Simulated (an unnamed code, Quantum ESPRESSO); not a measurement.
**Mode couplings of LaAg (Pm-3m) in a second program**

Aim: mode couplings and λ of LaAg (Pm-3m) by double-delta sums in Quantum ESPRESSO.

Calculated with the unnamed code and Quantum ESPRESSO 7.5; DFT PBEsol, scalar-relativistic, plane waves, PAW, in the first sound run; inputs show where later runs differ.

**1. Starting point**

Symmetry: Pm-3m, No. 221, cubic system. The conventional cell has a = 3.760 Å, b = 3.760 Å, c = 3.760 Å, α = 90.00°, β = 90.00°, γ = 90.00°. Nearest to La lie 8 Ag at 3.26 Å. Ag has 8 La at 3.26 Å nearest. Farther neighbours are not listed.

**2. Relaxing cell and atoms**

The structure is brought to rest under this functional.

Contents of input.yaml:

```yaml
crystal:
  lattice:
    - [3.76, 0.0, 0.0]
    - [0.0, 3.76, 0.0]
    - [0.0, 0.0, 3.76]
  atoms:
    - { symbol: La, position: [0.5, 0.5, 0.5] }
    - { symbol: Ag, position: [0.0, 0.0, 0.0] }
kpoints:
  mp_grid: { grid: [8, 8, 8] }
hamiltonian:
  xc: pbesol
scf:
  occupations: { method: gaussian, width: 0.1 }
output:
  forces: true
  stress: true
  eigenvalues: true
relax:
  adjacent_minimum: "off"
  f_tol: 0.005
  max_steps: 80
  cell: { stress_tol: 0.05 }
```

Command:

```console
dft run input.yaml --threads 4 --pin off --max-ram 8192MiB --backend cpu --events-out ev --progress --plain --runs-dir out
```

Numbers of over 12 decimals in the logs are rounded to 6 here.

The program printed:

```text
[the first part of the log is left out]
  E_xc         = -322.357370
  E_vxc        = -382.011177  (∫ρ·V_xc dr)
  E_paw        = -9162.194393  (= ΣΔE_a)
  E_vpaw       = -474.983049  (= ΣTr[D̂ρ^β])
  E_aug_tail   = 0.000286  (compensation charges beyond the density's cutoff)
  E_ewald      = -3269.349193
  E_core_change = 0.492249  (= ΣΔE_core)
  E_smearing   = -0.008314  (= −TS)
  E_closure    = -0.000000  (closes the sum)
  Σ components = -13683.986639   (vs F -13683.986639, Δ=0.00e0)
--- Forces (eV/Å), atoms counted from 1 ---
  atom   1  La     0.00000000     0.00000000    -0.00000000
  atom   2  Ag    -0.00000000    -0.00000000     0.00000000
  max |Σ_I F_I| component: 5.92e-30 eV/Å
--- Stress (GPa, compression-positive) ---
       -0.001042       0.000000       0.000000
        0.000000      -0.001042       0.000000
        0.000000       0.000000      -0.001042
  P = ⅓ Tr σ = -0.0010 GPa (-0.010 kbar)
--- Band table (eV; the first three rows and the last of 35) ---
  k-point 0: bands = ["-78.8575", "-42.3359", "-42.3359", "-42.3359", "-19.5136", "-2.8512", "-2.8512", "-2.8512", "8.1203", "8.1203", "8.1589", "8.8035", "8.8035", "8.8035", "13.6629", "13.6629", "15.0891", "15.0891", "15.0891"]
  k-point 1: bands = ["-78.8575", "-42.3363", "-42.3359", "-42.3359", "-19.5035", "-2.9850", "-2.8425", "-2.8425", "8.1560", "8.2265", "8.4311", "8.8001", "8.8001", "8.8115", "13.6174", "13.7863", "14.9959", "15.0833", "15.0833"]
  k-point 2: bands = ["-78.8574", "-42.3373", "-42.3358", "-42.3358", "-19.4790", "-3.2901", "-2.8212", "-2.8212", "8.2453", "8.4810", "8.7948", "8.7948", "8.8309", "9.1556", "13.5018", "13.7689", "14.8386", "15.0511", "15.0511"]
  k-point 34: bands = ["-78.8573", "-42.3383", "-42.3383", "-42.3383", "-19.3162", "-3.4458", "-3.4458", "-3.4458", "8.7530", "8.7530", "8.7530", "9.2174", "9.2174", "11.7099", "11.7099", "11.7099", "13.5680", "15.1412", "15.1412"]
--- Relaxed structure (3 steps of the walk, 3 accepted, 1 SCFs on fresh bases) ---
  F+E_penalty+E_count = -13683.98663891 eV   max|allowed force component| = 3.418e-30 eV/Å   (the final SCF, on the basis selected at the relaxed cell)
  cell:  # Å, volume = 52.7305 Å³
    - [3.749909, 0, 0]
    - [0, 3.749909, 0.0]
    - [0, 0.0, 3.749909]
  atoms:
    - { symbol: La, position: [0.500000, 0.500000, 0.500000] }
    - { symbol: Ag, position: [0, 0, 0] }
```

Wall time 3 s (4 threads of Arm Neoverse V1, shared host); peak memory 0.38 GiB; 10 s of CPU time.

Relaxation path:

| step | energy less that of the first step (eV) | largest force component (eV/Å) | pressure (GPa) | volume (Å³) |
| --- | --- | --- | --- | --- |
| 1 | 0.0000 | 0.0000 | -0.47 | 53.16 |
| 2 | -0.0006 | 0.0000 | 0.17 | 52.58 |
| 3 | -0.0007 | 0.0000 | 0.00 | 52.73 |
| 4 | -0.0006 | 0.0000 | 0.00 | 52.73 |

The log counts 1 steps on a newly chosen plane-wave basis, not all of them marked here; energy and pressure can jump at such steps.

| conventional cell, symmetrised | before | after | change |
| --- | --- | --- | --- |
| a (Å) | 3.760 | 3.750 | -0.3 % |
| b (Å) | 3.760 | 3.750 | -0.3 % |
| c (Å) | 3.760 | 3.750 | -0.3 % |
| volume (Å³/atom) | 26.58 | 26.37 | -0.8 % |

The relaxed structure:

```xyz
2
Lattice="3.7499 0.0000 0.0000 0.0000 3.7499 0.0000 0.0000 0.0000 3.7499" Properties=species:S:1:pos:R:3 pbc="T T T"
La    1.8750    1.8750    1.8750
Ag    0.0000    0.0000    0.0000
```

Numbers from this step:

- pressure: -0.001042 GPa
- volume per atom: 26.37 Å³
- metallic on mesh: yes
- gap on the k-mesh: 0 eV

The largest force is now zero by symmetry and the largest stress component 0.0010 GPa.

**3. Second program, ground state**

ph.x needs a tightly converged ground state on the same k mesh; the cell is that of the step before.

This step: DFT PBEsol, scalar-relativistic, plane waves, GBRV ultrasoft pseudopotentials (Quantum ESPRESSO 7.5).

Contents of pw.in:

```
&control
   calculation = 'scf'
   prefix = 'x'
   outdir = './tmp'
   pseudo_dir = './pseudo'
   tprnfor = .true.
   tstress = .true.
/
&system
   ibrav = 1
   celldm(1) = 7.08630093
   nat = 2
   ntyp = 2
   ecutwfc = 45.0
   ecutrho = 360.0
   occupations = 'smearing'
   smearing = 'fd'
   degauss = 0.00734986
   nbnd = 25
/
&electrons
   conv_thr = 1.0d-11
   mixing_beta = 0.5
/
ATOMIC_SPECIES
 La    138.9055  La.upf
 Ag    107.8682  Ag.upf
ATOMIC_POSITIONS crystal
 La     0.500000000   0.500000000   0.500000000
 Ag     0.000000000   0.000000000   0.000000000
K_POINTS automatic
 8 8 8 0 0 0
```

Command:

```console
OMP_NUM_THREADS=1 mpirun -n 4 pw.x -nk 4 -in pw.in > pw.x.log
```

The program printed:

```text
Program PWSCF v.7.5

     This program is part of the open-source Quantum ESPRESSO suite
     for quantum simulation of materials; please cite
         "P. Giannozzi et al., J. Phys.:Condens. Matter 21 395502 (2009);
         "P. Giannozzi et al., J. Phys.:Condens. Matter 29 465901 (2017);
         "P. Giannozzi et al., J. Chem. Phys. 152 154105 (2020);
     in publications or presentations arising from this work. More details at

     G-vector sticks info
     --------------------
     sticks:   dense  smooth     PW     G-vecs:    dense   smooth      PW
     Sum        1441     717    221                40843    14411    2517

     Using Slab Decomposition

     bravais-lattice index     =            1
     lattice parameter (alat)  =       7.0863  a.u.
     unit-cell volume          =     355.8433 (a.u.)^3
     number of atoms/cell      =            2
     number of atomic types    =            2
     number of electrons       =        30.00
     number of Kohn-Sham states=           25
     kinetic-energy cutoff     =      45.0000  Ry
     charge density cutoff     =     360.0000  Ry
     scf convergence threshold =      1.0E-11
     mixing beta               =       0.5000
     number of iterations used =            8  plain     mixing
     Exchange-correlation= SLA  PW   PSX  PSC
                           (   1   4  10   8   0   0   0)

     celldm(1)=   7.086301  celldm(2)=   0.000000  celldm(3)=   0.000000
     celldm(4)=   0.000000  celldm(5)=   0.000000  celldm(6)=   0.000000

     crystal axes: (cart. coord. in units of alat)
               a(1) = (   1.000000   0.000000   0.000000 )
               a(2) = (   0.000000   1.000000   0.000000 )
               a(3) = (   0.000000   0.000000   1.000000 )

     reciprocal axes: (cart. coord. in units 2 pi/alat)
               b(1) = (  1.000000  0.000000  0.000000 )
               b(2) = (  0.000000  1.000000  0.000000 )
               b(3) = (  0.000000  0.000000  1.000000 )

     PseudoPot. # 1 for La read from file:
     ./pseudo/La.upf
     Pseudo is Ultrasoft + core correction, Zval = 11.0
     Using radial grid of  995 points,  8 beta functions with:
                l(1) =   0
                l(2) =   0
                l(3) =   1
                l(4) =   1
                l(5) =   2
                l(6) =   2
                l(7) =   3
                l(8) =   3
     Q(r) pseudized with  8 coefficients,  rinner =    1.700   1.700   1.700
                                                       1.700   1.700   1.700
                                                       1.700

     PseudoPot. # 2 for Ag read from file:
     ./pseudo/Ag.upf
     Pseudo is Ultrasoft + core correction, Zval = 19.0
     Using radial grid of  887 points,  6 beta functions with:
                l(1) =   0
                l(2) =   0
                l(3) =   1
                l(4) =   1
                l(5) =   2
                l(6) =   2
     Q(r) pseudized with  6 coefficients,  rinner =    1.300   1.300   1.300
                                                       1.300   1.300

     atomic species   valence    mass     pseudopotential
     La               11.00   138.90550     La( 1.00)
     Ag               19.00   107.86820     Ag( 1.00)

     48 Sym. Ops., with inversion, found

   Cartesian axes

     site n.     atom                  positions (alat units)
         1        La     tau(   1) = (   0.5000000   0.5000000   0.5000000  )
         2        Ag     tau(   2) = (   0.0000000   0.0000000   0.0000000  )

     number of k points=    35  Fermi-Dirac smearing, width (Ry)=  0.0073
                       cart. coord. in units 2pi/alat
        k(    1) = (   0.0000000   0.0000000   0.0000000), wk =   0.0039062
        k(    2) = (   0.0000000   0.0000000   0.1250000), wk =   0.0234375
        k(    3) = (   0.0000000   0.0000000   0.2500000), wk =   0.0234375
        k(    4) = (   0.0000000   0.0000000   0.3750000), wk =   0.0234375
        k(    5) = (   0.0000000   0.0000000  -0.5000000), wk =   0.0117188
        k(    6) = (   0.0000000   0.1250000   0.1250000), wk =   0.0468750
        k(    7) = (   0.0000000   0.1250000   0.2500000), wk =   0.0937500
        k(    8) = (   0.0000000   0.1250000   0.3750000), wk =   0.0937500
        k(    9) = (   0.0000000   0.1250000  -0.5000000), wk =   0.0468750
        k(   10) = (   0.0000000   0.2500000   0.2500000), wk =   0.0468750
        k(   11) = (   0.0000000   0.2500000   0.3750000), wk =   0.0937500
        k(   12) = (   0.0000000   0.2500000  -0.5000000), wk =   0.0468750
        k(   13) = (   0.0000000   0.3750000   0.3750000), wk =   0.0468750
        k(   14) = (   0.0000000   0.3750000  -0.5000000), wk =   0.0468750
        k(   15) = (   0.0000000  -0.5000000  -0.5000000), wk =   0.0117188
        k(   16) = (   0.1250000   0.1250000   0.1250000), wk =   0.0312500
[...]
k(   28) = (   0.2500000   0.2500000  -0.5000000), wk =   0.0468750
        k(   29) = (   0.2500000   0.3750000   0.3750000), wk =   0.0937500
        k(   30) = (   0.2500000   0.3750000  -0.5000000), wk =   0.0937500
        k(   31) = (   0.2500000  -0.5000000  -0.5000000), wk =   0.0234375
        k(   32) = (   0.3750000   0.3750000   0.3750000), wk =   0.0312500
        k(   33) = (   0.3750000   0.3750000  -0.5000000), wk =   0.0468750
        k(   34) = (   0.3750000  -0.5000000  -0.5000000), wk =   0.0234375
        k(   35) = (  -0.5000000  -0.5000000  -0.5000000), wk =   0.0039062

     Dense  grid:    40843 G-vectors     FFT dimensions: (  45,  45,  45)

     Smooth grid:    14411 G-vectors     FFT dimensions: (  32,  32,  32)

     Check: negative core charge=   -0.000001

     Initial potential from superposition of free atoms

     starting charge      29.4706, renormalised to      30.0000

     negative rho (up, down):  7.688E-02 0.000E+00
     Starting wfcs are   33 randomized atomic wfcs

     Self-consistent Calculation

     iteration #  1     ecut=    45.00 Ry     beta= 0.50
     Davidson diagonalization with overlap
     ethr =  1.00E-02,  avg # of iterations =  2.0

     negative rho (up, down):  3.934E-02 0.000E+00

     total energy              =    -395.41297184 Ry
     estimated scf accuracy    <       4.12021740 Ry

     iteration #  2     ecut=    45.00 Ry     beta= 0.50
     Davidson diagonalization with overlap
     ethr =  1.00E-02,  avg # of iterations =  2.7

     negative rho (up, down):  4.611E-02 0.000E+00

     total energy              =    -397.64127702 Ry
     estimated scf accuracy    <       3.52005684 Ry

[...]
estimated scf accuracy    <       0.00000084 Ry

     iteration # 10     ecut=    45.00 Ry     beta= 0.50
     Davidson diagonalization with overlap
     ethr =  2.81E-09,  avg # of iterations =  2.0

     negative rho (up, down):  5.825E-02 0.000E+00

     total energy              =    -397.77771025 Ry
     estimated scf accuracy    <       0.00000006 Ry

     iteration # 11     ecut=    45.00 Ry     beta= 0.50
     Davidson diagonalization with overlap
     ethr =  2.12E-10,  avg # of iterations =  2.3

     negative rho (up, down):  5.824E-02 0.000E+00

     total energy              =    -397.77771024 Ry
     estimated scf accuracy    <       0.00000004 Ry

     iteration # 12     ecut=    45.00 Ry     beta= 0.50
     Davidson diagonalization with overlap
     ethr =  1.42E-10,  avg # of iterations =  2.2

     negative rho (up, down):  5.824E-02 0.000E+00

     total energy              =    -397.77771025 Ry
     estimated scf accuracy    <          9.7E-10 Ry

     iteration # 13     ecut=    45.00 Ry     beta= 0.50
     Davidson diagonalization with overlap
     ethr =  3.23E-12,  avg # of iterations =  3.0

     negative rho (up, down):  5.824E-02 0.000E+00

     total energy              =    -397.77771025 Ry
     estimated scf accuracy    <          1.9E-11 Ry

     iteration # 14     ecut=    45.00 Ry     beta= 0.50
     Davidson diagonalization with overlap
     ethr =  1.00E-13,  avg # of iterations =  4.1

     negative rho (up, down):  5.824E-02 0.000E+00

     End of self-consistent calculation

          k = 0.0000 0.0000 0.0000 (  1839 PWs)   bands (ev):

   -78.7167 -42.1975 -42.1975 -42.1975 -19.4069  -2.7108  -2.7108  -2.7108
     8.2747   8.2747   8.3068   8.9573   8.9573   8.9573  13.8283  13.8283
    15.4513  15.4513  15.4513  15.4800  15.4800  15.4800  15.7377  18.4212
    18.4212

          k = 0.0000 0.0000 0.1250 (  1811 PWs)   bands (ev):

   -78.7167 -42.1977 -42.1973 -42.1973 -19.3968  -2.8441  -2.7021  -2.7021
     8.3105   8.3808   8.5788   8.9541   8.9541   8.9655  13.7835  13.9513
    15.3492  15.4371  15.4371  15.4718  15.5024  15.5024  15.7441  17.6047
    17.6047

          k = 0.0000 0.0000 0.2500 (  1815 PWs)   bands (ev):

   -78.7166 -42.1987 -42.1972 -42.1972 -19.3725  -3.1482  -2.6809  -2.6809
     8.3999   8.6348   8.9487   8.9487   8.9852   9.3035  13.6699  13.9295
    15.1803  15.3642  15.3642  15.4522  15.5590  15.5590  15.7604  16.5708
    16.5708

          k = 0.0000 0.0000 0.3750 (  1815 PWs)   bands (ev):

   -78.7166 -42.1996 -42.1971 -42.1971 -19.3478  -3.4309  -2.6596  -2.6596
     8.4942   8.8807   8.9476   8.9476   9.0050  10.3308  12.9855  13.5477
    15.1714  15.1714  15.3523  15.4333  15.6132  15.6132  15.7780  16.0064
    16.0064

          k = 0.0000 0.0000-0.5000 (  1800 PWs)   bands (ev):

   -78.7166 -42.1998 -42.1971 -42.1971 -19.3376  -3.5426  -2.6508  -2.6508
     8.5349   8.9486   8.9486   8.9787   9.0133  11.3479  11.8937  13.4945
    15.0338  15.0338  15.4257  15.4568  15.6344  15.6344  15.7857  15.8785
    15.8785

          k = 0.0000 0.1250 0.1250 (  1829 PWs)   bands (ev):

   -78.7167 -42.1978 -42.1978 -42.1973 -19.3869  -2.8475  -2.8180  -2.6927
[...]
17.2929

          k = 0.0000 0.1250 0.2500 (  1818 PWs)   bands (ev):

[...]
16.5745

          k = 0.0000 0.1250 0.3750 (  1813 PWs)   bands (ev):

[...]
16.0692

          k = 0.0000 0.1250-0.5000 (  1812 PWs)   bands (ev):

[...]
15.8773

          k = 0.0000 0.2500 0.2500 (  1835 PWs)   bands (ev):

[...]
16.5216

          k = 0.0000 0.2500 0.3750 (  1824 PWs)   bands (ev):

[...]
16.3290

          k = 0.0000 0.2500-0.5000 (  1818 PWs)   bands (ev):

[...]
16.1985

          k = 0.0000 0.3750 0.3750 (  1814 PWs)   bands (ev):

[...]
16.6713

          k = 0.0000 0.3750-0.5000 (  1812 PWs)   bands (ev):

[...]
16.7327

          k = 0.0000-0.5000-0.5000 (  1772 PWs)   bands (ev):

[...]
17.0115

          k = 0.1250 0.1250 0.1250 (  1830 PWs)   bands (ev):

[...]
k = 0.1250 0.1250 0.2500 (  1824 PWs)   bands (ev):

[...]
k = 0.1250 0.1250 0.3750 (  1824 PWs)   bands (ev):

[...]
k = 0.1250 0.1250-0.5000 (  1806 PWs)   bands (ev):

[...]
k = 0.1250 0.2500 0.2500 (  1826 PWs)   bands (ev):

[...]
k = 0.1250 0.2500 0.3750 (  1821 PWs)   bands (ev):

[...]
k = 0.1250 0.2500-0.5000 (  1806 PWs)   bands (ev):

[...]
k = 0.1250 0.3750 0.3750 (  1804 PWs)   bands (ev):

[...]
k = 0.1250 0.3750-0.5000 (  1802 PWs)   bands (ev):

[...]
k = 0.1250-0.5000-0.5000 (  1792 PWs)   bands (ev):

[...]
k = 0.2500 0.2500 0.2500 (  1824 PWs)   bands (ev):

[...]
k = 0.2500 0.2500 0.3750 (  1803 PWs)   bands (ev):

[...]
k = 0.2500 0.2500-0.5000 (  1800 PWs)   bands (ev):

[...]
17.1807

          k = 0.2500 0.3750 0.3750 (  1812 PWs)   bands (ev):

[...]
17.8359

          k = 0.2500 0.3750-0.5000 (  1810 PWs)   bands (ev):

[...]
18.1225

          k = 0.2500-0.5000-0.5000 (  1800 PWs)   bands (ev):

[...]
18.4454

          k = 0.3750 0.3750 0.3750 (  1814 PWs)   bands (ev):

[...]
18.0475

          k = 0.3750 0.3750-0.5000 (  1812 PWs)   bands (ev):

[...]
8.7335   8.8010   8.8989   9.1627   9.2962  11.4722  12.3360  12.4104
    14.6802  15.4487  15.4918  15.4975  15.7701  15.7762  15.8127  17.7749
    18.1245

          k = 0.3750-0.5000-0.5000 (  1820 PWs)   bands (ev):

   -78.7165 -42.1997 -42.1997 -42.1993 -19.2202  -3.3152  -3.3152  -3.2020
     8.8479   8.8503   8.8503   9.2085   9.3694  11.5674  12.1803  12.1803
    14.3203  15.4849  15.5053  15.5053  15.7825  15.7825  15.7928  17.4599
    18.4399

          k =-0.5000-0.5000-0.5000 (  1856 PWs)   bands (ev):

   -78.7165 -42.1999 -42.1999 -42.1999 -19.2108  -3.3035  -3.3035  -3.3035
     8.9051   8.9051   8.9051   9.3715   9.3715  11.8717  11.8717  11.8717
    13.7983  15.5150  15.5150  15.5150  15.7854  15.7854  15.7854  17.1929
    20.0102

     the Fermi energy is    13.6539 ev

!    total energy              =    -397.77771025 Ry
     estimated scf accuracy    <          1.9E-12 Ry
     smearing contrib. (-TS)   =      -0.00482742 Ry
     internal energy E=F+TS    =    -397.77288283 Ry

     The total energy is F=E-TS. E is the sum of the following terms:
     one-electron contribution =    -184.59000150 Ry
     hartree contribution      =     104.62216801 Ry
     xc contribution           =     -77.51231588 Ry
     ewald contribution        =    -240.29273346 Ry

     convergence has been achieved in  14 iterations

     negative rho (up, down):  5.824E-02 0.000E+00

     Forces acting on atoms (cartesian axes, Ry/au):

     atom    1 type  1   force =     0.00000000    0.00000000    0.00000000
     atom    2 type  2   force =     0.00000000    0.00000000    0.00000000

     Total force =     0.000000     Total SCF correction =     0.000000

     Computing stress (Cartesian axis) and pressure

     negative rho (up, down):  5.824E-02 0.000E+00
          total   stress  (Ry/bohr**3)                   (kbar)     P=       -2.67
  -0.00001818   0.00000000   0.00000000           -2.67        0.00        0.00
   0.00000000  -0.00001818   0.00000000            0.00       -2.67        0.00
   0.00000000   0.00000000  -0.00001818            0.00        0.00       -2.67

     Writing all to output data dir ./tmp/x.save/ :
     XML data file, charge density, pseudopotentials, collected wavefunctions

   JOB DONE.
```

Numbers from this step:

```
pressure : -0.267 GPa
```

With these potentials, mesh and smearing the cell is at -0.27 GPa.

(Continued in part 2 of 5.)

[Logs are printed without paths, hosts, clocks, repeated set-up lines and the standing remarks that a program may print on its own settings, such as how far it seeks lower states.]

[Hosts, paths, dates, database ids (printed as entryN), source tags and the programs' standing remarks are cut or masked in the printed files.]
